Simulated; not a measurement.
# Simulated STM of Ag(110) with every second atom of each close-packed row removed, part 2 of 2

What would an STM show on Ag(110) with every second atom of each close-packed row removed at several biases?

Plane-wave DFT, PBEsol, built-in PAW (the session's first sound run).

So far, work function, upper face (eV): step 2 (relaxation) 4.31.

## (3) Band densities for the images (continued)

Band density in the cb plane at fractional x = 0.000, with atoms of Ag within 0.2 Å of it.

Ten steps, logarithmic in the rise over the least value, from '0' (0.00 Å⁻³) to '9' (0.13 Å⁻³), each cell a mean:
```
00000000123566797534678986446787765321000000
00000000123455564434556654444545664321000000
00000000123455554444444444444445543210000000
00000000113455555444444444444444432210000000
00000000113455555443444444443333322100000000
00000000123455565443445655433332211000000000
00000000123455687543457876443322111000000000
00000000123465797543468986443322110000000000
00000000123455675443456765443322211000000000
00000000113455554443445554433333221100000000
00000000112455555444444444444444332110000000
00000000123455555444444444444445443210000000
00000000123455554444455544444445554311000000
00000000123566686434567765445665665321000000
00000000123567898644689997446898775421000000
```
Columns run along c (16.0 Å, from fractional 0.13 to 0.83 of the cell), rows up along b (5.8 Å). Atoms in or near the plane, at fractional coordinates: Ag at (0.37, 0.00), Ag at (0.37, 0.50), Ag at (0.50, 0.00), Ag at (0.50, 0.50), Ag at (0.62, 0.00).

Band density in the cb plane at fractional x = 0.000, with atoms of Ag within 0.2 Å of it.

Values in Å⁻³, 8 rows by 16 columns, each cell a mean:
```
0.00 0.00 0.00 0.00 0.03 0.07 0.02 0.03 0.11 0.02 0.04 0.06 0.02 0.00 0.00 0.00
0.00 0.00 0.00 0.00 0.02 0.03 0.02 0.02 0.02 0.02 0.02 0.02 0.01 0.00 0.00 0.00
0.00 0.00 0.00 0.00 0.02 0.03 0.02 0.02 0.03 0.02 0.01 0.01 0.00 0.00 0.00 0.00
0.00 0.00 0.00 0.00 0.03 0.10 0.03 0.02 0.13 0.03 0.01 0.00 0.00 0.00 0.00 0.00
0.00 0.00 0.00 0.00 0.03 0.07 0.02 0.02 0.10 0.03 0.01 0.00 0.00 0.00 0.00 0.00
0.00 0.00 0.00 0.00 0.02 0.03 0.02 0.02 0.02 0.02 0.01 0.01 0.00 0.00 0.00 0.00
0.00 0.00 0.00 0.00 0.02 0.03 0.02 0.02 0.03 0.02 0.02 0.03 0.01 0.00 0.00 0.00
0.00 0.00 0.00 0.00 0.03 0.10 0.03 0.05 0.17 0.03 0.06 0.08 0.02 0.00 0.00 0.00
```
Columns run along c (16.0 Å, from fractional 0.13 to 0.83 of the cell), rows up along b (5.8 Å). Atoms in or near the plane, at fractional coordinates: Ag at (0.37, 0.00), Ag at (0.37, 0.50), Ag at (0.50, 0.00), Ag at (0.50, 0.50), Ag at (0.62, 0.00).

By hand: a state at energy E under a flat barrier decays with κ = 0.512 √(barrier in eV) Å⁻¹. For the window at +0.3 V the mean barrier is 4.29 − (+0.15) = 4.14 eV, so κ = 1.04 Å⁻¹ for states at the zone centre; the fit gives 1.15 Å⁻¹. It is larger, as for states with momentum along the surface, which decay faster.

Over the biases and setpoints the corrugation runs from 0.68 to 0.82 Å.

## (4) Varying the input

A run with a changed input: it repeats the earlier run that gave the images with kpoints.mp_grid.grid from [14, 10, 1] to [4, 3, 1]; its output block differs too.

Input file input.yaml:

```yaml
crystal:
  lattice:
    - [4.09, 0.0, 0.0]
    - [0.0, 5.7841334701, 0.0]
    - [0.0, 0.0, 22.7841334701]
  atoms:
    - { symbol: Ag, position: [0.0, 0.0, 0.3730666348] }
    - { symbol: Ag, position: [0.0, 0.5, 0.3730666348] }
    - { symbol: Ag, position: [0.5, 0.25, 0.4365333174] }
    - { symbol: Ag, position: [0.5, 0.75, 0.4365333174] }
    - { symbol: Ag, position: [0.0, 0.0, 0.4966484664] }
    - { symbol: Ag, position: [0.0, 0.5, 0.5015625602] }
    - { symbol: Ag, position: [0.5, 0.2504658272, 0.5609185213] }
    - { symbol: Ag, position: [0.5, 0.7495341728, 0.5609185213] }
    - { symbol: Ag, position: [0.0, 0.0, 0.6155430606] }
kpoints:
  mp_grid: { grid: [4, 3, 1] }
hamiltonian:
  xc: pbesol
scf:
  occupations: { method: fermi_dirac, width: 0.05 }
  convergence: { dr2_threshold: 1.0e-09 }
  n_extra_bands: 20
efield:
  axis: 3
  dipole_correction: true
  ramp_position: 0.97
  ramp_width: 0.06
output:
  band_densities: [{ e_range: [-1.0, 0] }, { e_range: [0, 1.0] }]
  write_potential: true
  write_density: true
  volumetric_format: npy
```

Launch:

```console
$ dft run input.yaml --threads 4 --pin off --max-ram 6144MiB --backend cpu --events-out ev --progress --plain --runs-dir out
```

Elapsed: 8.8 s, on 4 threads of Intel Xeon Platinum 8375C at 2.90GHz (Ice Lake), shared host; peak memory 1.4 GiB.

```
                                    quantity  this run  earlier run  difference
              work function, upper face (eV)     4.211        4.289      -0.079
              work function, lower face (eV)     4.292        4.352      -0.060
               dipole along the normal (e·Å)   0.01060     0.008202      0.0024
                decay constant at -1 V (Å⁻¹)     1.169        1.151       0.018
corrugation at -1 V, setpoint from 3.5 Å (Å)    0.7526       0.7618     -0.0092
                decay constant at +1 V (Å⁻¹)     1.074        1.130      -0.056
corrugation at +1 V, setpoint from 3.5 Å (Å)    0.8496       0.6776        0.17
```

What moves beyond 0.01 in its unit (for the dipole 0.5 % and 5e-5 e·Å, for corrugations under 0.1 Å a tenth of their size): dipole along the normal (+0.0024 e·Å), corrugation at +1 V, setpoint from 3.5 Å (+0.172 Å), work function, upper face (-0.0787 eV), work function, lower face (-0.0603 eV) and decay constant at +1 V (-0.0562 Å⁻¹), among others.

The change shows in the results, which are not taken further.

## (5) A changed input

An input spoilt on purpose, to show how the run answers: it repeats the earlier run that gave the images with efield.ramp_position from 0.97 to 0.472, and scf.max_iter set to 50; its output block differs too.

input.yaml, as its differences from that of step 4:

```diff
@@ -16,3 +16,3 @@
 kpoints:
-  mp_grid: { grid: [4, 3, 1] }
+  mp_grid: { grid: [14, 10, 1] }
 hamiltonian:
@@ -23,2 +23,3 @@
   n_extra_bands: 20
+  max_iter: 50
 efield:
@@ -26,3 +27,3 @@
   dipole_correction: true
-  ramp_position: 0.97
+  ramp_position: 0.472
   ramp_width: 0.06
```

Elapsed: 0.54 s, on 4 threads; peak memory 1.2 GiB.

The input was rejected at the start.

The program's message: “Error: efield: ion 4 (Ag) at fractional coordinate 0.4966 along the field axis lies inside the sawtooth ramp with 2 of the planes that the density is read on at each end, [0.4595, 0.5445] — the ramp m …”

The fault put into the input: the ramp among the atoms.

## (6) What came out

```yaml
work_function: 4.29 eV
filled_states_sample_bias_minus_0p3_v_setpoint_the_mean_density_at_3p5_a: corrugation 0.82 Å, highest over Ag
filled_states_sample_bias_minus_1_v_setpoint_the_mean_density_at_3p5_a: corrugation 0.76 Å, highest over Ag
filled_states_sample_bias_minus_2_v_setpoint_the_mean_density_at_3p5_a: corrugation 0.77 Å, highest over Ag
empty_states_sample_bias_plus_0p3_v_setpoint_the_mean_density_at_3p5_a: corrugation 0.78 Å, highest over Ag
empty_states_sample_bias_plus_1_v_setpoint_the_mean_density_at_3p5_a: corrugation 0.68 Å, highest over Ag
empty_states_sample_bias_plus_2_v_setpoint_the_mean_density_at_3p5_a: corrugation 0.77 Å, highest over Ag
```

**Reading.** The bright spots lie over Ag in the filled states and over Ag in the empty states, with corrugations from 0.68 to 0.82 Å. Between 3 and 5 Å the density falls as exp(−2κz) with κ from 0.88 to 1.16 Å⁻¹, so the current drops by a factor of 5.8 to 10 per ångström. The Tersoff-Hamann model takes an s-wave tip and leaves out forces between tip and sample. The in-plane cell was held at the value typed in, not relaxed. Spin-orbit coupling is left out, which matters for the bands of elements this heavy.

[Logs are printed without paths, hosts, clocks, repeated set-up lines and the standing remarks that a program may print on its own settings, such as how far it seeks lower states.]

[Hosts, paths, dates, database ids (printed as entryN), source tags and the programs' standing remarks are cut or masked in the printed files.]
